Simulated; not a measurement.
# Simulated STM of Pt(100)-(2x1)-Li, hollow site

Aim: Tersoff-Hamann images and vacuum spectra of Pt(100)-(2x1)-Li, hollow site.

Calculated with an electronic-structure code; plane-wave DFT, PBE-D3(BJ), built-in PAW, in the first sound run; inputs show where later runs differ.

## Step 1: Set-up

The cell holds 9 atoms: 8 Pt and 1 Li. Its edges and angles: a = 5.544 Å, b = 2.772 Å, c = 24.726 Å, α = 90.0°, β = 90.0°, γ = 90.0°. Vacuum lies along c.

## Step 2: Relaxing the slab

The structure is relaxed first, because levels and dipoles at a surface follow the positions of the outer atoms.

The input, input.yaml:

```yaml
crystal:
  lattice:
    - [5.5437171645, 0.0, 0.0]
    - [0.0, 2.7718585823, 0.0]
    - [0.0, 0.0, 24.725747545]
  atoms:
    - { symbol: Pt, position: [0.25, 0.5, 0.3437712039] }
    - { symbol: Pt, position: [0.75, 0.5, 0.3437712039] }
    - { symbol: Pt, position: [0.0, 0.0, 0.4230407991] }
    - { symbol: Pt, position: [0.5, 0.0, 0.4230407991] }
    - { symbol: Pt, position: [0.25, 0.5, 0.5023103944] }
    - { symbol: Pt, position: [0.75, 0.5, 0.5023103944] }
    - { symbol: Pt, position: [0.0, 0.0, 0.5815799896] }
    - { symbol: Pt, position: [0.5, 0.0, 0.5815799896] }
    - { symbol: Li, position: [0.25, 0.5, 0.6562287961] }
kpoints:
  mp_grid: { grid: [5, 10, 1] }
hamiltonian:
  xc: pbe
  dispersion: d3bj
scf:
  occupations: { method: fermi_dirac, width: 0.1 }
  convergence: { dr2_threshold: 1.0e-08 }
efield:
  axis: 3
  dipole_correction: true
  ramp_position: 0.97
  ramp_width: 0.06
relax:
  f_tol: 0.015
  max_steps: 90
  constraints: [{ sites: [0, 1, 2, 3] }]
output:
  write_potential: true
  write_density: true
  volumetric_format: npy
```

Started as:

```bash
$ dft run input.yaml --threads 4 --pin off --max-ram 6144MiB --backend cpu --events-out ev --progress --plain --runs-dir out
```

Numbers of over 12 decimals in the logs are rounded to 6 here.

What it wrote:

```text
Engine: dft, aarch64-unknown-linux-gnu
Pseudopotentials: kind: paw
Pseudopotential: Pt, paw, valence charge 18, recommended cutoff 420 eV (normal), Pt.paw
Pseudopotential: Li, paw, valence charge 3, recommended cutoff 420 eV (normal), Li.paw
Functional definition: PBE
  parameter kappa = 0.804
  parameter beta = 0.066725
  exchange = pbe_x(kappa = kappa, mu = beta*pi^2/3)
  correlation = pbe_c(beta = beta)
Crystal: 9 atoms, lattice volume = 379.946 Å³
Basis set: ecut = 420 eV, 7477 PW (Γ), exchange–correlation on 80×40×360 points (8 copies of the dense FFT grid, shifted against one another)
Bands: 89, of which v1, the nominal top of the filled ones, is band 74 counted from 1 (73 counted from 0)
Symmetry: 4 space group operations
Space group: Pmm2 (ITA 25), of the structure as read, at distance tolerance 7.2e-5 Å
k-points: 18 of 50
Non-local potential: Pt, projectors of the file, l = 0: 3, l = 1: 2, l = 2: 2, l = 3: 1
Non-local potential: Li, projectors of the file, l = 0: 3, l = 1: 2, l = 2: 1
PAW form: soft (Blöchl's): semilocal exchange-correlation on the pseudo side does not see the compensation charge
PAW one-centre angular grid: Pt, 590 points (default); XC on 64 Gauss nodes
PAW one-centre angular grid: Li, 110 points (default); XC on 64 Gauss nodes
Initial density: superposition of atomic densities (neutral atoms: chi_scale 0, normalization atom), corrected by the library's trained network
Initial wavefunctions: pseudopotential atomic-orbital guess
Functional: x = pbe(κ = 0.804, μ = 0.219515), c = pbe(β = 0.066725)
SCF iter   1: F=—  HF=-100391.777240 eV  |F-HF|=—  |Δ(HF+E_count)|=         —  Δρ=9.33e-3  dr2=3.46e0  ethr=1.77e-3  p=0.291 e·Å  D=1.39e-1 V/Å  ΔV_dip=-3.43 eV  dr2_dipole=1.32e-2  V_vac-E_F(+/−)=1.75/5.18 eV  ⟨swp⟩=8.0  Hψ=6691  notcnv=0  defer=29
efield: sawtooth ramp at fractional position 0.9700 (set: `efield.ramp_position`, or a place that a band, a saddle search or an elastic batch's reference lends), width 0.0600; the density the first Hamiltonian is built on has a dipole p = 0.291 e·Å; the dipole correction subtracts the counter field D = 1.39e-1 V/Å, which shifts the + side's vacuum level by -3.43 eV against the − side's; the planar-averaged density in the ramp window peaks in size at 6.8e-6 e/Å³
preconditioner: auto → LDOS  [metal: Δε(μ)=0.007 eV  Ē_g=6.427 eV  σ=0.100 eV  W_gap=0.02  n_scr=72 (ndim 8)  ℏωp=17.1 eV  f_vac=0.598  D(μ)=14.28/eV (n_scr^D=122)  β→1.0]
SCF iter   2: F=—  HF=-100391.666293 eV  |F-HF|=—  |Δ(HF+E_count)|=   1.11e-1  Δρ=5.51e-3  dr2=2.25e-1  ethr=1.77e-3  p=0.304 e·Å  D=1.45e-1 V/Å  ΔV_dip=-3.58 eV  dr2_dipole=3.01e-3  V_vac-E_F(+/−)=2.03/5.60 eV  ⟨swp⟩=2.3  Hψ=2203  notcnv=0  defer=52
SCF iter   3: F=—  HF=-100391.641992 eV  |F-HF|=—  |Δ(HF+E_count)|=   2.43e-2  Δρ=1.92e-3  dr2=1.34e-1  ethr=1.53e-4  p=0.288 e·Å  D=1.37e-1 V/Å  ΔV_dip=-3.39 eV  dr2_dipole=1.39e-4  V_vac-E_F(+/−)=2.15/5.54 eV  ⟨swp⟩=2.0  Hψ=2477  notcnv=0  defer=52
SCF iter   4: F=—  HF=-100391.635684 eV  |F-HF|=—  |Δ(HF+E_count)|=   6.31e-3  Δρ=9.34e-4  dr2=1.62e-2  ethr=9.09e-5  p=0.290 e·Å  D=1.38e-1 V/Å  ΔV_dip=-3.41 eV  dr2_dipole=1.97e-3  V_vac-E_F(+/−)=2.21/5.62 eV  ⟨swp⟩=2.1  Hψ=2167  notcnv=0  defer=52
SCF iter   5: F=—  HF=-100391.635136 eV  |F-HF|=—  |Δ(HF+E_count)|=   5.48e-4  Δρ=4.56e-4  dr2=3.38e-3  ethr=1.10e-5  p=0.284 e·Å  D=1.35e-1 V/Å  ΔV_dip=-3.35 eV  dr2_dipole=8.14e-4  V_vac-E_F(+/−)=2.28/5.63 eV  ⟨swp⟩=2.0  Hψ=2301  notcnv=0  defer=52
SCF iter   6: F=—  HF=-100391.635118 eV  |F-HF|=—  |Δ(HF+E_count)|=   1.81e-5  Δρ=1.31e-4  dr2=2.02e-4  ethr=2.30e-6  p=0.279 e·Å  D=1.33e-1 V/Å  ΔV_dip=-3.28 eV  dr2_dipole=3.68e-5  V_vac-E_F(+/−)=2.34/5.63 eV  ⟨swp⟩=2.1  Hψ=2358  notcnv=0  defer=52
SCF iter   7: F=—  HF=-100391.635117 eV  |F-HF|=—  |Δ(HF+E_count)|=   1.26e-6  Δρ=5.95e-5  dr2=2.74e-5  ethr=1.38e-7  p=0.278 e·Å  D=1.32e-1 V/Å  ΔV_dip=-3.27 eV  dr2_dipole=3.63e-7  V_vac-E_F(+/−)=2.35/5.63 eV  ⟨swp⟩=2.6  Hψ=2500  notcnv=0  defer=52
SCF iter   8: F=—  HF=-100391.635150 eV  |F-HF|=—  |Δ(HF+E_count)|=   3.35e-5  Δρ=3.43e-5  dr2=1.09e-5  ethr=1.87e-8  p=0.278 e·Å  D=1.32e-1 V/Å  ΔV_dip=-3.27 eV  dr2_dipole=3.06e-9  V_vac-E_F(+/−)=2.36/5.63 eV  ⟨swp⟩=2.1  Hψ=2290  notcnv=0  defer=52
SCF iter   9: F=—  HF=-100391.634762 eV  |F-HF|=—  |Δ(HF+E_count)|=   3.88e-4  Δρ=1.86e-5  dr2=3.56e-6  ethr=7.39e-9  p=0.278 e·Å  D=1.32e-1 V/Å  ΔV_dip=-3.27 eV  dr2_dipole=9.84e-10  V_vac-E_F(+/−)=2.36/5.63 eV  ⟨swp⟩=1.9  Hψ=1950  notcnv=0  defer=52
SCF iter  10: F=—  HF=-100391.634762 eV  |F-HF|=—  |Δ(HF+E_count)|=   2.24e-7  Δρ=8.47e-6  dr2=5.99e-7  ethr=2.42e-9  p=0.278 e·Å  D=1.32e-1 V/Å  ΔV_dip=-3.27 eV  dr2_dipole=1.75e-9  V_vac-E_F(+/−)=2.36/5.63 eV  ⟨swp⟩=1.8  Hψ=1817  notcnv=0  defer=52
SCF iter  11: F=—  HF=-100391.634762 eV  |F-HF|=—  |Δ(HF+E_count)|=   3.33e-7  Δρ=2.03e-6  dr2=6.40e-8  ethr=4.07e-10  p=0.278 e·Å  D=1.32e-1 V/Å  ΔV_dip=-3.27 eV  dr2_dipole=1.78e-9  V_vac-E_F(+/−)=2.36/5.63 eV  ⟨swp⟩=1.8  Hψ=2037  notcnv=0  defer=52
SCF iter  12: F=-100391.634763 eV  HF=-100391.634763 eV  |F-HF|=7.32e-9  |Δ(HF+E_count)|=   5.20e-8  Δρ=8.10e-7  dr2=8.44e-9  ethr=6.80e-12  p=0.278 e·Å  D=1.32e-1 V/Å  ΔV_dip=-3.27 eV  dr2_dipole=7.40e-10  V_vac-E_F(+/−)=2.36/5.63 eV  ⟨swp⟩=8.3  Hψ=11460  notcnv=0
SCF 1 converged in 12 iterations: F = -100391.634763 eV  dr2 = 8.44e-9
  greatest PAW one-centre occupation: 1.000 electrons in one spin orbital (limit 2), on the Pt atom at site 4 (counted from 0), in its partial waves of l = 0
relax step   1: F+E_penalty+E_count = -100391.63476253 eV  Δ(F+E_penalty+E_count) = +0.000e0 eV  max|allowed force component| = 7.214e-1 eV/Å  Δτ_max = 0.0000 Å  (12 SCF iters, accepted)
Initial density: handed on by an earlier stage of this run
Initial wavefunctions: those handed on with the density
iter 1 solved again at ethr=1.36e-3 eV; its pass at ethr=3.10e-3 eV (dr2=1.99e0 eV) is discarded
SCF iter   1: F=—  HF=-100391.768193 eV  |F-HF|=—  |Δ(HF+E_count)|=         —  Δρ=7.20e-3  dr2=2.28e0  ethr=1.36e-3  p=0.278 e·Å  D=1.32e-1 V/Å  ΔV_dip=-3.27 eV  dr2_dipole=8.81e-1  V_vac-E_F(+/−)=2.42/5.69 eV  ⟨swp⟩=1.1  Hψ=5458  notcnv=0  defer=64
[...]
SCF iter  10: F=-100391.729545 eV  HF=-100391.729545 eV  |F-HF|=6.36e-9  |Δ(HF+E_count)|=   5.04e-8  Δρ=5.68e-7  dr2=4.60e-9  ethr=6.80e-12  p=0.239 e·Å  D=1.14e-1 V/Å  ΔV_dip=-2.82 eV  dr2_dipole=1.57e-10  V_vac-E_F(+/−)=2.82/5.63 eV  ⟨swp⟩=9.8  Hψ=10608  notcnv=0
SCF 3 converged in 10 iterations: F = -100391.729545 eV  dr2 = 4.60e-9
relax step   3: F+E_penalty+E_count = -100391.72954461 eV  Δ(F+E_penalty+E_count) = -1.013e-2 eV  max|allowed force component| = 4.178e-2 eV/Å  Δτ_max = 0.0445 Å  (10 SCF iters, accepted)
SCF iter   1: F=—  HF=-100391.730589 eV  |F-HF|=—  |Δ(HF+E_count)|=         —  Δρ=4.92e-4  dr2=3.34e-3  ethr=5.88e-5  p=0.239 e·Å  D=1.14e-1 V/Å  ΔV_dip=-2.82 eV  dr2_dipole=7.58e-4  V_vac-E_F(+/−)=2.81/5.63 eV  ⟨swp⟩=2.0  Hψ=2584  notcnv=0  defer=68
efield: sawtooth ramp at fractional position 0.9700 (set: `efield.ramp_position`, or a place that a band, a saddle search or an elastic batch's reference lends), width 0.0600; the density the first Hamiltonian is built on has a dipole p = 0.239 e·Å; the dipole correction subtracts the counter field D = 1.14e-1 V/Å, which shifts the + side's vacuum level by -2.82 eV against the − side's; the planar-averaged density in the ramp window peaks in size at 1.3e-6 e/Å³
preconditioner: auto → LDOS  [metal: Δε(μ)=0.004 eV  Ē_g=6.850 eV  σ=0.100 eV  W_gap=0.01  n_scr=72 (ndim 8)  ℏωp=17.1 eV  f_vac=0.600  D(μ)=13.94/eV (n_scr^D=106)  β→1.0]
SCF iter   2: F=—  HF=-100391.730588 eV  |F-HF|=—  |Δ(HF+E_count)|=   1.11e-6  Δρ=3.26e-4  dr2=9.47e-4  ethr=2.27e-6  p=0.241 e·Å  D=1.15e-1 V/Å  ΔV_dip=-2.83 eV  dr2_dipole=1.44e-5  V_vac-E_F(+/−)=2.80/5.63 eV  ⟨swp⟩=2.0  Hψ=2551  notcnv=0  defer=68
SCF iter   3: F=—  HF=-100391.730429 eV  |F-HF|=—  |Δ(HF+E_count)|=   1.59e-4  Δρ=1.44e-4  dr2=3.46e-4  ethr=6.44e-7  p=0.241 e·Å  D=1.15e-1 V/Å  ΔV_dip=-2.83 eV  dr2_dipole=2.40e-5  V_vac-E_F(+/−)=2.80/5.63 eV  ⟨swp⟩=2.4  Hψ=2545  notcnv=0  defer=68
SCF iter   4: F=—  HF=-100391.730388 eV  |F-HF|=—  |Δ(HF+E_count)|=   4.07e-5  Δρ=5.10e-5  dr2=5.99e-5  ethr=2.35e-7  p=0.241 e·Å  D=1.15e-1 V/Å  ΔV_dip=-2.84 eV  dr2_dipole=6.04e-6  V_vac-E_F(+/−)=2.80/5.63 eV  ⟨swp⟩=2.0  Hψ=2236  notcnv=0  defer=68
SCF iter   5: F=—  HF=-100391.730391 eV  |F-HF|=—  |Δ(HF+E_count)|=   2.92e-6  Δρ=2.58e-5  dr2=1.23e-5  ethr=4.07e-8  p=0.241 e·Å  D=1.15e-1 V/Å  ΔV_dip=-2.84 eV  dr2_dipole=1.40e-7  V_vac-E_F(+/−)=2.80/5.63 eV  ⟨swp⟩=1.9  Hψ=1834  notcnv=0  defer=68
SCF iter   6: F=—  HF=-100391.730021 eV  |F-HF|=—  |Δ(HF+E_count)|=   3.70e-4  Δρ=9.53e-6  dr2=1.47e-6  ethr=8.36e-9  p=0.241 e·Å  D=1.15e-1 V/Å  ΔV_dip=-2.84 eV  dr2_dipole=9.49e-8  V_vac-E_F(+/−)=2.79/5.63 eV  ⟨swp⟩=2.0  Hψ=2096  notcnv=0  defer=68
SCF iter   7: F=—  HF=-100391.730021 eV  |F-HF|=—  |Δ(HF+E_count)|=   2.56e-7  Δρ=3.42e-6  dr2=1.41e-7  ethr=1.00e-9  p=0.241 e·Å  D=1.15e-1 V/Å  ΔV_dip=-2.84 eV  dr2_dipole=8.60e-9  V_vac-E_F(+/−)=2.79/5.63 eV  ⟨swp⟩=2.0  Hψ=1989  notcnv=0  defer=68
SCF iter   8: F=—  HF=-100391.730022 eV  |F-HF|=—  |Δ(HF+E_count)|=   9.51e-8  Δρ=1.24e-6  dr2=1.58e-8  ethr=9.57e-11  p=0.241 e·Å  D=1.15e-1 V/Å  ΔV_dip=-2.84 eV  dr2_dipole=1.64e-9  V_vac-E_F(+/−)=2.79/5.63 eV  ⟨swp⟩=1.9  Hψ=2013  notcnv=0  defer=68
SCF iter   9: F=-100391.730022 eV  HF=-100391.730022 eV  |F-HF|=3.22e-9  |Δ(HF+E_count)|=   1.68e-8  Δρ=5.52e-7  dr2=2.39e-9  ethr=6.80e-12  p=0.241 e·Å  D=1.15e-1 V/Å  ΔV_dip=-2.84 eV  dr2_dipole=1.77e-10  V_vac-E_F(+/−)=2.79/5.63 eV  ⟨swp⟩=9.3  Hψ=10488  notcnv=0
SCF 4 converged in 9 iterations: F = -100391.730022 eV  dr2 = 2.39e-9
  greatest PAW one-centre occupation: 1.000 electrons in one spin orbital (limit 2), on the Pt atom at site 2 (counted from 0), in its partial waves of l = 0
relax step   4: F+E_penalty+E_count = -100391.73002160 eV  Δ(F+E_penalty+E_count) = -4.770e-4 eV  max|allowed force component| = 6.547e-3 eV/Å  Δτ_max = 0.0172 Å  (9 SCF iters, accepted)
NSCF: frozen V_eff on 18 k-points
the band table was solved once a step of the walk had ended and its energy, with any forces and stress, was formed, with the checks that follow a solve (8561 applications of the Hamiltonian). They found nothing against the state; the energy, forces and stress were not computed again (output.eigenvalues in the input reference)
WARN: The output density's exchange-correlation potential varies sharply where the density is thin. Do not read a vacuum level from v_tot or v_xc, or from such a field of the output density. On a cell that repeats whose density bears no net charge and no dipole along the vacuum's axis use v_es (v_loc + v_h of the components); under efield.dipole_correction with no amplitude use v_es + v_field, which holds any externa [...]
SCF converged after 9 iterations
Free energy (F): -100391.730022 eV
Harris-Foulkes:  -100391.730022 eV  (|F-HF|=3.22e-9)
Internal energy: -100391.291974 eV  (E = F + TS)
E sigma→0 (E₀):  -100391.510998 eV
Entropy (-TS):   -0.438047 eV (-48.672 meV/atom)
Fermi energy:    4.730188 eV
Dipole field:    D = 0.114856 V/Å  (p = 0.241164 e·Å, saw-weighted, corrected)
Work function:   Φ+ = 2.7945 eV   Φ− = 5.6344 eV
Levels:          The Fermi level and band energies are counted from a zero that moves with the ramp; work functions are not
--- Per-component energies (eV) ---
  E_band       = -3741.664247
  E_kinetic    = 5120.439650
  E_local      = -252502.250606  (includes V_loc(G=0)·N_el)
  E_nonlocal   = 1567.931226
  E_hartree    = 123406.039805
  E_xc         = -2101.234814
  E_vxc        = -2431.170581  (∫ρ·V_xc dr)
  E_paw        = -75653.995861  (= ΣΔE_a)
  E_vpaw       = -2322.468428  (= ΣTr[D̂ρ^β])
  E_aug_tail   = 0.001607  (compensation charges beyond the density's cutoff)
  E_efield     = 0.013850  (sawtooth field / dipole correction)
  E_vefield    = 13.763092  (∫n·V_field dr)
  E_ewald      = 99776.469947
  E_disp       = -4.706778  (pairwise vdW)
  E_smearing   = -0.438047  (= −TS)
  E_closure    = -0.000000  (closes the sum)
  Σ components = -100391.730022   (vs F -100391.730022, Δ=0.00e0)
--- Forces (eV/Å), atoms counted from 1 ---
  atom   1  Pt     0.00000000     0.00000000     0.09847494
  atom   2  Pt     0.00000000     0.00000000     0.06688223
  atom   3  Pt     0.09888414     0.00000000    -0.08426090
  atom   4  Pt    -0.09888414     0.00000000    -0.08426090
  atom   5  Pt     0.00000000     0.00000000     0.00201219
  atom   6  Pt     0.00000000     0.00000000    -0.00065144
  atom   7  Pt    -0.00654695     0.00000000     0.00136736
  atom   8  Pt     0.00654695     0.00000000     0.00136736
  atom   9  Li     0.00000000     0.00000000    -0.00095576
  max |Σ_I F_I| component: 2.49e-5 eV/Å
--- Band table (eV; the first three rows and the last of 18) ---
  k-point 0: bands = [... 70 lower, 4.2703, 4.5541, 4.6264, 4.6420, 4.8283, 4.9105, 4.9381, 5.5621, ... 11 higher]
  k-point 1: bands = [... 70 lower, 4.2657, 4.3701, 4.4230, 4.5078, 4.6795, 5.0096, 5.1610, 6.3590, ... 11 higher]
  k-point 2: bands = [... 70 lower, 4.1362, 4.1789, 4.6738, 4.7257, 4.7923, 4.9681, 6.0511, 7.0380, ... 11 higher]
  k-point 17: bands = [... 70 lower, 4.7926, 4.8422, 4.9048, 7.0201, 7.1183, 7.2995, 7.4436, 7.7831, ... 11 higher]
--- Relaxed structure (4 steps of the walk, 4 accepted, 0 SCFs on fresh bases) ---
  F+E_penalty+E_count = -100391.73002160 eV   max|allowed force component| = 6.547e-3 eV/Å
  atoms:
    - { symbol: Pt, position: [0.25, 0.5, 0.3437712039] }
    - { symbol: Pt, position: [0.750000, 0.5, 0.3437712039] }
    - { symbol: Pt, position: [0.0, 0.0, 0.4230407991] }
    - { symbol: Pt, position: [0.5, 0.0, 0.4230407991] }
    - { symbol: Pt, position: [0.25, 0.5, 0.503738] }
    - { symbol: Pt, position: [0.750000, 0.5, 0.502449] }
    - { symbol: Pt, position: [-0.00515404, 0.0, 0.583358] }
    - { symbol: Pt, position: [0.505154, 0.0, 0.583358] }
    - { symbol: Li, position: [0.25, 0.5, 0.648646] }
```

The job ended after 64 s (4 threads of Arm Neoverse V2, shared host; peak memory 1.2 GiB).

Step by step:

| step | energy less that of the first step (eV) | largest force component (eV/Å) |
| --- | --- | --- |
| 1 | 0.0000 | 0.7214 |
| 2 | -0.0847 | 0.2190 |
| 3 | -0.0948 | 0.0418 |
| 4 | -0.0953 | 0.0065 |

Forces are held to the 4 operations that the run works with; a distortion that breaks them can't arise in this run.

The atoms that moved most (Å):

| atom | dx | dy | dz | length |
| --- | --- | --- | --- | --- |
| Li9 | 0.000 | 0.000 | -0.187 | 0.187 |
| Pt8 | 0.029 | 0.000 | 0.044 | 0.052 |
| Pt7 | -0.029 | 0.000 | 0.044 | 0.052 |
| Pt5 | 0.000 | 0.000 | 0.035 | 0.035 |

The relaxed structure:

```cif
data_structure
_symmetry_space_group_name_H-M 'P 1'
_symmetry_Int_Tables_number 1
_cell_length_a 5.5437
_cell_length_b 2.7719
_cell_length_c 24.7257
_cell_angle_alpha 90.000
_cell_angle_beta 90.000
_cell_angle_gamma 90.000
_cell_volume 379.95
loop_
_atom_site_label
_atom_site_type_symbol
_atom_site_fract_x
_atom_site_fract_y
_atom_site_fract_z
_atom_site_occupancy
Pt1 Pt 0.25000 0.50000 0.34377 1
Pt2 Pt 0.75000 0.50000 0.34377 1
Pt3 Pt 0.00000 0.00000 0.42304 1
Pt4 Pt 0.50000 0.00000 0.42304 1
Pt5 Pt 0.25000 0.50000 0.50374 1
Pt6 Pt 0.75000 0.50000 0.50245 1
Pt7 Pt 0.99485 0.00000 0.58336 1
Pt8 Pt 0.50515 0.00000 0.58336 1
Li9 Li 0.25000 0.50000 0.64865 1
```

Numbers from this step:

```
energy at zero smearing        : -100391.5110 eV
work function, upper face      : 2.795 eV
work function, lower face      : 5.634 eV
dipole along the normal        : 0.2412 e·Å
step between the vacuum levels : -2.840 eV
```

The relaxation took 4 steps and lowered the energy by 0.095 eV; the largest force on the free atoms ends at 0.0065 eV/Å.

The work function of the upper face is 2.79 eV.

[end of part 1 of 4]

[Logs are printed without paths, hosts, clocks, repeated set-up lines and the standing remarks that a program may print on its own settings, such as how far it seeks lower states.]

[Hosts, paths, dates, database ids (printed as entryN), source tags and the programs' standing remarks are cut or masked in the printed files.]
